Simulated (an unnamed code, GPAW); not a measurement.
# A Fe chain with an S atom on top of one atom: relaxation, then transmission at several levels, part 3 of 4

How well does a Fe chain with an S atom on top of one atom conduct once its atoms have relaxed, and how much do cheaper levels lose?

GPAW 26.7.0 and the unnamed code; unnamed-code plane waves; relaxation of the junction with the lead ends held; PAW set soft_1 (the session's first sound run).

So far, conductance (G₀): step 3 (plane waves, PBE) 0.428. Also conductance of the perfect lead (G₀): step 3 3.00.

### 4. GPAW, dzp

Localised orbitals split the wire into layers that couple to their neighbours alone, which is what the Green's function method needs; double zeta with polarisation is the usual level for numbers.

This step: GPAW LCAO, PAW setups; Landauer transmission from Green's functions with principal layers (ASE), zero bias (GPAW 26.7.0).

The input, run.py:

```python
import json
import numpy as np
from ase import Atoms
from ase.transport.calculators import TransportCalculator
from gpaw import GPAW, FermiDirac
from gpaw.lcao.tools import get_lcao_hamiltonian
from scipy.linalg import eigh

# The junction with lead layers at both ends, along the third cell vector
device = Atoms(
    ['Fe', 'Fe', 'Fe', 'Fe', 'Fe', 'Fe', 'Fe', 'S', 'Fe', 'Fe', 'Fe', 'Fe', 'Fe', 'Fe'],
    positions=[
        [4.50000, 4.50000, 1.13000],
        [4.50000, 4.50000, 3.39000],
        [4.50000, 4.50000, 5.65000],
        [4.50000, 4.50000, 7.91000],
        [4.35339, 4.46582, 10.70855],
        [5.21245, 4.74459, 12.78500],
        [4.06393, 4.14153, 14.77381],
        [6.26597, 4.31564, 14.72510],
        [5.25281, 4.75527, 16.68731],
        [4.31517, 4.45355, 18.73441],
        [4.50000, 4.50000, 21.47000],
        [4.50000, 4.50000, 23.73000],
        [4.50000, 4.50000, 25.99000],
        [4.50000, 4.50000, 28.25000]],
    cell=[[9.0, 0.0, 0.0], [0.0, 9.0, 0.0], [0.0, 0.0, 29.38]],
    pbc=True,
    magmoms=[3.0, 3.0, 3.0, 3.0, 3.0, 3.0, 3.0, 0.0, 3.0, 3.0, 3.0, 3.0, 3.0, 3.0])

# One principal layer of the lead: the first 3 atoms of the device
lead = Atoms(
    ['Fe', 'Fe', 'Fe'],
    positions=[
        [4.50000, 4.50000, 1.13000],
        [4.50000, 4.50000, 3.39000],
        [4.50000, 4.50000, 5.65000]],
    cell=[[9.0, 0.0, 0.0], [0.0, 9.0, 0.0], [0.0, 0.0, 6.78]],
    pbc=True,
    magmoms=[3.0, 3.0, 3.0])

settings = dict(mode='lcao', basis='dzp', xc='PBE', h=0.18,
                occupations=FermiDirac(0.1), maxiter=250,
                mixer=dict(beta=0.05, nmaxold=8, weight=100.0),
                convergence=dict(density=0.0001))
energies = np.arange(-2, 2 + 1e-9, 0.025)
eta = 0.0001
n1, n2 = 1, 1
# k and -k transmit alike, so half of the mesh across the current serves
mesh = [(i, j) for i in range(n1) for j in range(n2) if (i, j) <= (-i % n1, -j % n2)]
weights = np.array([1 if (i, j) == (-i % n1, -j % n2) else 2 for i, j in mesh]) / (n1 * n2)


def ground_state(atoms, size, txt):
    atoms.calc = GPAW(kpts={'size': size, 'gamma': True}, symmetry={'tolerance': 1e-3}, txt=txt, **settings)
    atoms.get_potential_energy()
    return atoms.calc.get_fermi_level()


def blocks(atoms, fermi, points, nz, cells):
    """H - E_F S and S between cell 0 and the cells above it, at each point across the current."""
    kz = np.arange(nz) / nz
    calc = atoms.calc.fixed_density(kpts=[(*k, z) for k in points for z in kz], symmetry='off', txt=None)
    H, S = get_lcao_hamiltonian(calc)
    H = (H - fermi * S).reshape(len(H), len(points), nz, *S.shape[1:])
    S = S.reshape(H.shape[1:])
    phases = [np.exp(-2j * np.pi * kz * R) / nz for R in cells]
    return [(np.einsum('skzij,z->ksij', H, p), np.einsum('kzij,z->kij', S, p)) for p in phases]


def pair(a, b):
    return np.block([[a, b], [b.T.conj(), a]])


def count_channels(h, s, cells, nk=240):
    """Half the number of times that the lead's bands cross each energy, unfolded to its shortest repeat."""
    b = len(h) // cells
    bands = []
    for k in (np.arange(nk + 1) + 0.5) / nk:
        hk, sk = h[:b, :b].copy(), s[:b, :b].copy()
        for R in range(1, cells):
            phase, block = np.exp(2j * np.pi * k * R), slice(R * b, (R + 1) * b)
            hk += h[:b, block] * phase + (h[:b, block] * phase).T.conj()
            sk += s[:b, block] * phase + (s[:b, block] * phase).T.conj()
        w, u = eigh(sk)
        x = u[:, w > 1e-5] / w[w > 1e-5]**0.5  # drop near-dependent combinations
        bands.append(np.r_[eigh(x.T.conj() @ hk @ x, eigvals_only=True), [1e9] * (w <= 1e-5).sum()])
    below = np.array(bands)[:, :, None] < energies
    return (below[1:] != below[:-1]).sum((0, 1)) / 2


fermi_lead = ground_state(lead, (1, 1, 17), 'lead.txt')
fermi_device = ground_state(device, (1, 1, 3), 'device.txt')
T, channels, eigen, tail, misfit, shifts = [], [], [], 0.0, 0.0, []
for first in range(0, len(mesh), 283):
    points = [(i / n1, j / n2) for i, j in mesh[first:first + 283]]
    (H0k, S0k), (H1k, S1k), (H2k, _) = blocks(lead, fermi_lead, points, 5, range(3))
    [(Hk, Sk)] = blocks(device, fermi_device, points, 2, [0])
    tail = max(tail, abs(H2k).max())
    for H0, S0, H1, S1, H, S in zip(H0k, S0k, H1k, S1k, Hk, Sk):
        n = len(S0)
        # Shift the lead onto the potential of the device's first layer
        shift = ((H[:, 0, 0] - H0[:, 0, 0]) / S0[0, 0]).real.mean()
        shifts.append(shift)
        misfit = max(misfit, abs(H[:, :n, :n] - H0 - shift * S0).max())
        Tk, Ck, Ek = [], [], []
        for s in range(len(H)):
            t = s % len(H0)  # a lead without moments serves both spins
            h1, s1 = pair(H0[t] + shift * S0, H1[t] + shift * S1), pair(S0, S1)
            leads = dict(h1=h1, s1=s1, energies=energies, eta=eta, eta1=eta, eta2=eta)
            calc = TransportCalculator(h=H[s], s=S, eigenchannels=3, **leads)
            Tk.append(calc.get_transmission())
            Ek.append(np.sort(calc.eigenchannels_ne, axis=0)[::-1])
            Ck.append(count_channels(h1, s1, 6))
        T.append(Tk)
        channels.append(Ck)
        eigen.append(Ek)
T, channels = np.array(T), np.array(channels)
mean, open_channels = np.einsum('kse,k->se', T, weights), np.einsum('kse,k->se', channels, weights)

print(f'basis functions: device {len(S)}, principal layer {n}')
print(f'Fermi level: lead {fermi_lead:.4f} eV, device {fermi_device:.4f} eV; lead shifted by {np.mean(shifts):.4f} eV')
print(f'largest coupling past the next layer {tail:.2e} eV, largest misfit of the first layer {misfit:.3f} eV')
print('  E-E_F (eV)   ' + 'T up        T down      channels up  channels down')
for e, t, c in zip(energies, mean.T, open_channels.T):
    print(f'{e:10.3f}  ', *[f'{x:11.4e}' for x in t], *[f'{x:9.4f}' for x in c])

kT = 8.617333e-5 * 300
fine = np.linspace(energies[0], energies[-1], 4001)
both = np.exp(np.interp(fine, energies, np.log(np.maximum(mean.sum(0) * 2 / len(mean), 1e-30))))
fermi = lambda mu: 1 / (1 + np.exp(np.clip((fine - mu) / kT, -200, 200)))
slope = fermi(0) * (1 - fermi(0)) / kT
G = np.trapezoid(both * slope, fine) / 2
seebeck = -np.trapezoid(both * slope * fine, fine) / (2 * G * 300) * 1e6
print(f'conductance at 300 K: {G:.5g} G0 a cell; thermopower {seebeck:.4g} uV/K')
bias = [0.1, 0.2, 0.5, 1.0, 1.5, 2.0]
current = [38.74 * np.trapezoid(both * (fermi(V / 2) - fermi(-V / 2)), fine) for V in bias]
for V, I in zip(bias, current):
    print(f'current from the zero-bias T(E) at {V} V: {I:.5g} uA')
zero = abs(energies).argmin()
json.dump(dict(energies=energies.tolist(), T=mean.tolist(), channels=open_channels.tolist(), G=G, seebeck=seebeck,
               bias=bias, current=current, tail=tail, misfit=misfit, shift=np.mean(shifts), n_device=len(S), n_lead=n,
               fermi=[fermi_lead, fermi_device], energy=device.get_potential_energy(),
               moments=device.get_magnetic_moments().tolist(), mesh=mesh, weights=weights.tolist(),
               T_k=T[:, :, zero].tolist(), eigen=np.array(eigen[0]).tolist()), open('result.json', 'w'))
```

Launch:

```bash
OMP_NUM_THREADS=1 OPENBLAS_NUM_THREADS=1 python run.py
```

What it wrote:

```text
basis functions: device 208, principal layer 45
Fermi level: lead -1.7343 eV, device -1.7077 eV; lead shifted by 0.0195 eV
largest coupling past the next layer 5.77e-05 eV, largest misfit of the first layer 0.125 eV
  E-E_F (eV)   T up        T down      [channel counts left out]
    -2.000    1.9889e-01  8.8236e-01
    -1.975    1.8969e-01  8.9830e-01
    -1.950    1.8272e-01  9.1501e-01
    -1.925    1.7655e-01  9.3213e-01
    -1.900    1.6915e-01  9.4907e-01
    -1.875    1.5697e-01  9.6497e-01
    -1.850    1.3551e-01  9.7866e-01
    -1.825    1.1316e-01  9.8870e-01
    -1.800    1.8097e-01  9.9337e-01
    -1.775    4.9144e-01  9.9089e-01
    -1.750    9.4674e-01  9.7955e-01
    -1.725    1.7219e+00  9.5809e-01
    -1.700    1.2500e+00  9.2597e-01
    -1.675    1.0576e+00  8.8360e-01
    -1.650    1.0433e+00  8.3242e-01
    -1.625    1.0794e+00  7.7468e-01
[...]
1.825    1.3550e-01  9.9719e-01
     1.850    1.4026e-01  9.5862e-01
     1.875    1.4501e-01  7.6242e-01
     1.900    1.4976e-01  5.7963e-01
     1.925    1.5449e-01  4.4726e-01
     1.950    1.5920e-01  3.4558e-01
     1.975    1.6387e-01  2.7031e-01
     2.000    1.6850e-01  2.1328e-01
conductance at 300 K: 0.61664 G0 a cell; thermopower 0.246 uV/K
current from the zero-bias T(E) at 0.1 V: 4.8024 uA
current from the zero-bias T(E) at 0.2 V: 9.7074 uA
current from the zero-bias T(E) at 0.5 V: 21.779 uA
current from the zero-bias T(E) at 1.0 V: 46.515 uA
current from the zero-bias T(E) at 1.5 V: 67.776 uA
current from the zero-bias T(E) at 2.0 V: 82.596 uA
```

Numbers from this step:

```yaml
conductance: 0.6166 G₀
largest_coupling_past_the_next_principal_layer: 5.77e-5 eV
largest_misfit_of_the_first_principal_layer: 0.1249 eV
shift_that_aligns_the_lead: 0.01953 eV
basis_functions_of_the_junction: 208
basis_functions_of_a_principal_layer: 45
transmission_at_the_fermi_level_spin_up: 7.97e-4
transmission_at_the_fermi_level_spin_down: 1.219
```

Each spin. The transmission, zone mean by energy, zero at the Fermi level:

| energy (eV) | T, spin up | T, spin down |
| --- | --- | --- |
| -2.000 | 0.199 | 0.882 |
| -1.900 | 0.169 | 0.949 |
| -1.800 | 0.181 | 0.993 |
| -1.725 | 1.72 | 0.958 |
| -1.700 | 1.25 | 0.926 |
| -1.600 | 1.22 | 0.713 |
| -1.575 | 1.71 | 0.651 |
| -1.500 | 1.26 | 0.479 |
| -1.400 | 0.282 | 0.325 |
| -1.300 | 0.0856 | 0.266 |
| -1.200 | 0.0222 | 0.396 |
| -1.100 | 0.00829 | 0.433 |
| -1.000 | 0.0178 | 0.0375 |
| -0.900 | 0.0916 | 0.0549 |
| -0.825 | 0.890 | 0.0885 |
| -0.800 | 0.860 | 0.107 |
| -0.700 | 0.367 | 0.303 |
| -0.600 | 0.118 | 1.40 |
| -0.525 | 0.0555 | 2.65 |
| -0.500 | 0.0435 | 2.53 |
| -0.400 | 0.0171 | 0.792 |
| -0.300 | 0.00608 | 1.21 |
| -0.200 | 0.00144 | 0.620 |
| -0.100 | 1.7e-5 | 1.37 |
| 0.000 | 8.0e-4 | 1.22 |
| 0.100 | 0.00404 | 1.33 |
| 0.200 | 0.0121 | 0.984 |
| 0.300 | 0.0372 | 0.976 |
| 0.375 | 0.130 | 1.86 |
| 0.400 | 0.248 | 1.54 |
| 0.450 | 0.914 | 1.17 |
| 0.500 | 0.137 | 0.808 |
| 0.600 | 0.00647 | 0.683 |
| 0.700 | 8.4e-6 | 0.788 |
| 0.800 | 0.00268 | 1.25 |
| 0.900 | 0.00807 | 1.13 |
| 1.000 | 0.0153 | 0.663 |
| 1.100 | 0.0241 | 1.67 |
| 1.200 | 0.0348 | 0.930 |
| 1.300 | 0.0471 | 1.19 |
| 1.400 | 0.0612 | 0.638 |
| 1.500 | 0.0769 | 0.441 |
| 1.600 | 0.0939 | 0.852 |
| 1.700 | 0.112 | 0.338 |
| 1.800 | 0.131 | 0.805 |
| 1.900 | 0.150 | 0.580 |
| 2.000 | 0.169 | 0.213 |

Not self-consistent under bias; the bias window is split evenly. The current through one cell, from the zero-bias transmission by bias:

| bias (V) | current through one cell, from the zero-bias transmission (μA) |
| --- | --- |
| 0.100 | 4.80 |
| 0.200 | 9.71 |
| 0.500 | 21.8 |
| 1.000 | 46.5 |
| 1.500 | 67.8 |
| 2.000 | 82.6 |

Transmission of the three most open eigenchannels against energy, zero at the Fermi level:

| energy (eV) | channel 1 up | channel 2 up | channel 3 up | channel 1 down | channel 2 down | channel 3 down |
| --- | --- | --- | --- | --- | --- | --- |
| -2.000 | 0.112 | 0.0725 | 0.0127 | 0.882 | 0 | 0 |
| -1.800 | 0.107 | 0.0663 | 0.00689 | 0.993 | 0 | 0 |
| -1.600 | 0.976 | 0.234 | 0.00445 | 0.713 | 0 | 0 |
| -1.400 | 0.217 | 0.0631 | 0.00150 | 0.325 | 0 | 0 |
| -1.200 | 0.0125 | 0.00961 | 7.3e-5 | 0.396 | 6.4e-5 | 6.7e-6 |
| -1.000 | 0.0178 | 0 | 0 | 0.0284 | 0.00909 | 3.6e-5 |
| -0.800 | 0.860 | 0 | 0 | 0.0600 | 0.0429 | 0.00307 |
| -0.600 | 0.118 | 0 | 0 | 0.816 | 0.466 | 0.0592 |
| -0.400 | 0.0171 | 0 | 0 | 0.358 | 0.250 | 0.105 |
| -0.200 | 0.00144 | 0 | 0 | 0.331 | 0.185 | 0.0852 |
| 0.000 | 8.0e-4 | 0 | 0 | 0.884 | 0.321 | 0.00735 |
| 0.200 | 0.0121 | 0 | 0 | 0.584 | 0.391 | 0.00530 |
| 0.400 | 0.248 | 0 | 0 | 0.897 | 0.535 | 0.102 |
| 0.600 | 0.00647 | 0 | 0 | 0.517 | 0.106 | 0.0580 |
| 0.800 | 0.00268 | 0 | 0 | 0.864 | 0.331 | 0.0405 |
| 1.000 | 0.0153 | 0 | 0 | 0.356 | 0.225 | 0.0529 |
| 1.200 | 0.0348 | 0 | 0 | 0.743 | 0.123 | 0.0638 |
| 1.400 | 0.0612 | 0 | 0 | 0.386 | 0.250 | 0.00199 |
| 1.600 | 0.0939 | 0 | 0 | 0.835 | 0.0161 | 7.0e-4 |
| 1.800 | 0.131 | 0 | 0 | 0.599 | 0.205 | 2.8e-4 |
| 2.000 | 0.169 | 0 | 0 | 0.213 | 2.1e-12 | 0 |

Site moment by atom:

| atom | site moment (μB) |
| --- | --- |
| Fe1 | 3.12 |
| Fe2 | 3.11 |
| Fe3 | 3.10 |
| Fe4 | 3.19 |
| Fe5 | 3.13 |
| Fe6 | 2.80 |
| Fe7 | 2.91 |
| S8 | 0.06 |
| Fe9 | 2.79 |
| Fe10 | 3.12 |
| Fe11 | 3.19 |
| Fe12 | 3.10 |
| Fe13 | 3.11 |
| Fe14 | 3.12 |

At the Fermi level T is 0.610 against 0.431 in plane waves. Couplings past the next layer reach 5.8e-5 eV, small enough to drop; the matrix elements of the cell's first layer differ from the bulk lead's by up to 0.12 eV. That layer keeps its own values in the calculation, and only beyond it is the lead taken as perfect. The Fermi levels of lead and junction count from different zeros of potential, one for each periodic cell; with both set to zero, the small remaining shift is what aligns them. By hand: G = 0.6166 × 77.48 μS = 47.8 μS, a resistance of 20.9 kΩ; at 0.1 V a linear junction would pass 4.78 μA, and the integral over the bias window gives 4.80 μA.

### 5. Single-zeta polarised basis

The second zeta is dropped, the polarisation orbitals stay.

Changes to run.py since step 4:

```diff
@@ -41,3 +41,3 @@
 
-settings = dict(mode='lcao', basis='dzp', xc='PBE', h=0.18,
+settings = dict(mode='lcao', basis='szp(dzp)', xc='PBE', h=0.18,
                 occupations=FermiDirac(0.1), maxiter=250,
```

What it wrote:

```text
basis functions: device 126, principal layer 27
Fermi level: lead -0.0826 eV, device -0.1463 eV; lead shifted by -0.0233 eV
largest coupling past the next layer 5.85e-05 eV, largest misfit of the first layer 0.172 eV
  E-E_F (eV)   T up        T down      [channel counts left out]
    -2.000    7.4544e-01  6.6009e-01
    -1.975    7.6615e-01  6.0867e-01
    -1.950    7.4685e-01  5.6000e-01
[...]
1.975    3.4086e-01  2.7536e-01
     2.000    3.3918e-01  9.1619e-01
conductance at 300 K: 0.36492 G0 a cell; thermopower 30.75 uV/K
current from the zero-bias T(E) at 0.1 V: 2.8193 uA
current from the zero-bias T(E) at 0.2 V: 5.7305 uA
current from the zero-bias T(E) at 0.5 V: 15.728 uA
current from the zero-bias T(E) at 1.0 V: 34.713 uA
current from the zero-bias T(E) at 1.5 V: 43.908 uA
current from the zero-bias T(E) at 2.0 V: 53.982 uA
```

Numbers from this step:

| Quantity | Value |
| --- | --- |
| conductance | 0.3649 G₀ |
| largest coupling past the next principal layer | 5.85e-5 eV |
| largest misfit of the first principal layer | 0.1724 eV |
| shift that aligns the lead | -0.02329 eV |
| basis functions of the junction | 126 |
| basis functions of a principal layer | 27 |
| transmission at the Fermi level, spin up | 0.09714 |
| transmission at the Fermi level, spin down | 0.6167 |

Each spin. Transmission, zone mean against energy, zero at the Fermi level:

| energy (eV) | T, spin up | T, spin down |
| --- | --- | --- |
| -2.000 | 0.745 | 0.660 |
| -1.850 | 1.09 | 0.401 |
| -1.800 | 0.651 | 0.343 |
| -1.675 | 1.35 | 0.250 |
| -1.600 | 1.14 | 0.220 |
| -1.400 | 0.137 | 0.233 |
| -1.200 | 0.0518 | 0.797 |
| -1.000 | 0.815 | 0.116 |
| -0.850 | 0.991 | 0.0319 |
| -0.800 | 0.680 | 0.0287 |
| -0.600 | 0.0261 | 0.159 |
| -0.400 | 2.7e-4 | 1.41 |
| -0.350 | 3.3e-5 | 1.84 |
| -0.200 | 0.00407 | 0.905 |
| 0.000 | 0.0971 | 0.617 |
| 0.025 | 0.300 | 0.461 |
| 0.200 | 0.0158 | 0.816 |
| 0.400 | 0.0374 | 0.533 |
| 0.450 | 0.0438 | 1.35 |
| 0.600 | 0.0664 | 0.440 |
| 0.800 | 0.106 | 0.406 |
| 1.000 | 0.157 | 0.0564 |
| 1.200 | 0.215 | 0.914 |
| 1.400 | 0.273 | 0.960 |
| 1.600 | 0.318 | 0.519 |
| 1.800 | 0.342 | 0.512 |
| 2.000 | 0.339 | 0.916 |

The conductance, 0.365 G₀, lies 41 % below that of the dzp run.

### 6. GPAW, sz: basis = "sz(dzp)"

One function for each valence shell of the setup, as for a first survey of a large system.

Changes to run.py since step 5:

```diff
@@ -41,3 +41,3 @@
 
-settings = dict(mode='lcao', basis='szp(dzp)', xc='PBE', h=0.18,
+settings = dict(mode='lcao', basis='sz(dzp)', xc='PBE', h=0.18,
                 occupations=FermiDirac(0.1), maxiter=250,
```

What it wrote:

```text
basis functions: device 82, principal layer 18
Fermi level: lead 0.2384 eV, device 0.0816 eV; lead shifted by -0.0125 eV
largest coupling past the next layer 5.86e-05 eV, largest misfit of the first layer 0.171 eV
  E-E_F (eV)   T up        T down      [channel counts left out]
    -2.000    6.4624e-01  2.0896e-01
    -1.975    4.0574e-01  2.0067e-01
    -1.950    1.4706e-01  1.9362e-01
[...]
1.975    7.4800e-01  2.9482e-01
     2.000    7.6074e-01  2.3447e-02
conductance at 300 K: 0.32472 G0 a cell; thermopower 0.6129 uV/K
current from the zero-bias T(E) at 0.1 V: 2.5169 uA
current from the zero-bias T(E) at 0.2 V: 5.2358 uA
current from the zero-bias T(E) at 0.5 V: 14.357 uA
current from the zero-bias T(E) at 1.0 V: 36.362 uA
current from the zero-bias T(E) at 1.5 V: 51.438 uA
current from the zero-bias T(E) at 2.0 V: 61.023 uA
```

This step gave:

```
conductance                                    : 0.3247 G₀
largest coupling past the next principal layer : 5.86e-5 eV
largest misfit of the first principal layer    : 0.1711 eV
shift that aligns the lead                     : -0.01251 eV
basis functions of the junction                : 82
basis functions of a principal layer           : 18
transmission at the Fermi level, spin up       : 0.07978
transmission at the Fermi level, spin down     : 0.6644
```

Each spin. Table of transmission, zone mean by energy, zero at the Fermi level:

| energy (eV) | T, spin up | T, spin down |
| --- | --- | --- |
| -2.000 | 0.646 | 0.209 |
| -1.900 | 0.231 | 0.183 |
| -1.825 | 0.749 | 0.174 |
| -1.800 | 0.479 | 0.173 |
| -1.700 | 0.667 | 0.180 |
| -1.625 | 1.38 | 0.198 |
| -1.600 | 0.965 | 0.207 |
| -1.500 | 0.698 | 0.271 |
| -1.400 | 0.139 | 0.416 |
| -1.300 | 0.0529 | 0.726 |
| -1.200 | 0.0302 | 0.991 |
| -1.100 | 0.0214 | 0.577 |
| -1.000 | 4.3e-4 | 0.261 |
| -0.950 | 0.849 | 0.185 |
| -0.900 | 0.245 | 0.139 |
| -0.800 | 0.347 | 0.110 |
| -0.725 | 0.950 | 0.227 |
| -0.700 | 0.889 | 0.425 |
| -0.600 | 0.0453 | 0.550 |
| -0.500 | 9.5e-4 | 1.20 |
| -0.400 | 0.00200 | 1.97 |
| -0.300 | 0.00867 | 1.06 |
| -0.200 | 0.0184 | 1.07 |
| -0.175 | 0.0216 | 1.28 |
| -0.100 | 0.0348 | 0.793 |
| 0.000 | 0.0798 | 0.664 |
| 0.100 | 0.713 | 0.302 |
| 0.125 | 0.729 | 0.315 |
| 0.200 | 0.00753 | 0.411 |
| 0.300 | 0.00383 | 0.872 |
| 0.400 | 0.0149 | 0.997 |
| 0.500 | 0.0268 | 1.13 |
| 0.600 | 0.0401 | 0.429 |
| 0.700 | 0.0556 | 0.182 |
| 0.800 | 0.0744 | 0.148 |
| 0.900 | 0.0975 | 0.905 |
| 1.000 | 0.126 | 0.0471 |
| 1.100 | 0.162 | 0.0865 |
| 1.200 | 0.206 | 0.246 |
| 1.300 | 0.259 | 0.698 |
| 1.400 | 0.323 | 0.396 |
| 1.500 | 0.395 | 1.04 |
| 1.600 | 0.475 | 0.488 |
| 1.700 | 0.556 | 0.522 |
| 1.800 | 0.635 | 0.0142 |
| 1.900 | 0.704 | 0.0207 |
| 2.000 | 0.761 | 0.0234 |

The conductance, 0.325 G₀, lies 47 % below that of the dzp run.

### 7. LDA in the dzp basis: xc = "LDA"

Back in the dzp basis, the functional changes from PBE to LDA, to set the spread between functionals beside that between bases.

Changes to run.py since step 6:

```diff
@@ -41,3 +41,3 @@
 
-settings = dict(mode='lcao', basis='sz(dzp)', xc='PBE', h=0.18,
+settings = dict(mode='lcao', basis='dzp', xc='LDA', h=0.18,
                 occupations=FermiDirac(0.1), maxiter=250,
```

What it wrote:

```text
basis functions: device 208, principal layer 45
Fermi level: lead -2.1691 eV, device -2.1333 eV; lead shifted by 0.0143 eV
largest coupling past the next layer 3.89e-05 eV, largest misfit of the first layer 0.061 eV
  E-E_F (eV)   T up        T down      [channel counts left out]
    -2.000    9.5792e-01  8.9296e-01
    -1.975    5.0447e-01  9.0460e-01
    -1.950    3.3538e-01  9.1669e-01
[...]
1.975    1.2924e-01  2.7388e-01
     2.000    1.3340e-01  2.1226e-01
conductance at 300 K: 0.83417 G0 a cell; thermopower -2.931 uV/K
current from the zero-bias T(E) at 0.1 V: 6.3949 uA
current from the zero-bias T(E) at 0.2 V: 12.396 uA
current from the zero-bias T(E) at 0.5 V: 27.25 uA
current from the zero-bias T(E) at 1.0 V: 53.687 uA
current from the zero-bias T(E) at 1.5 V: 77.555 uA
current from the zero-bias T(E) at 2.0 V: 86.654 uA
```

This step gave:

```yaml
conductance: 0.8342 G₀
largest_coupling_past_the_next_principal_layer: 3.89e-5 eV
largest_misfit_of_the_first_principal_layer: 0.06073 eV
shift_that_aligns_the_lead: 0.01435 eV
basis_functions_of_the_junction: 208
basis_functions_of_a_principal_layer: 45
transmission_at_the_fermi_level_spin_up: 6.38e-4
transmission_at_the_fermi_level_spin_down: 1.733
```

The conductance, 0.834 G₀, lies 35 % above that of the dzp run.

(Part 3 of 4 ends here.)

[Logs are printed without paths, hosts, clocks, repeated set-up lines and the standing remarks that a program may print on its own settings, such as how far it seeks lower states.]

[Hosts, paths, dates, database ids (printed as entryN), source tags and the programs' standing remarks are cut or masked in the printed files.]
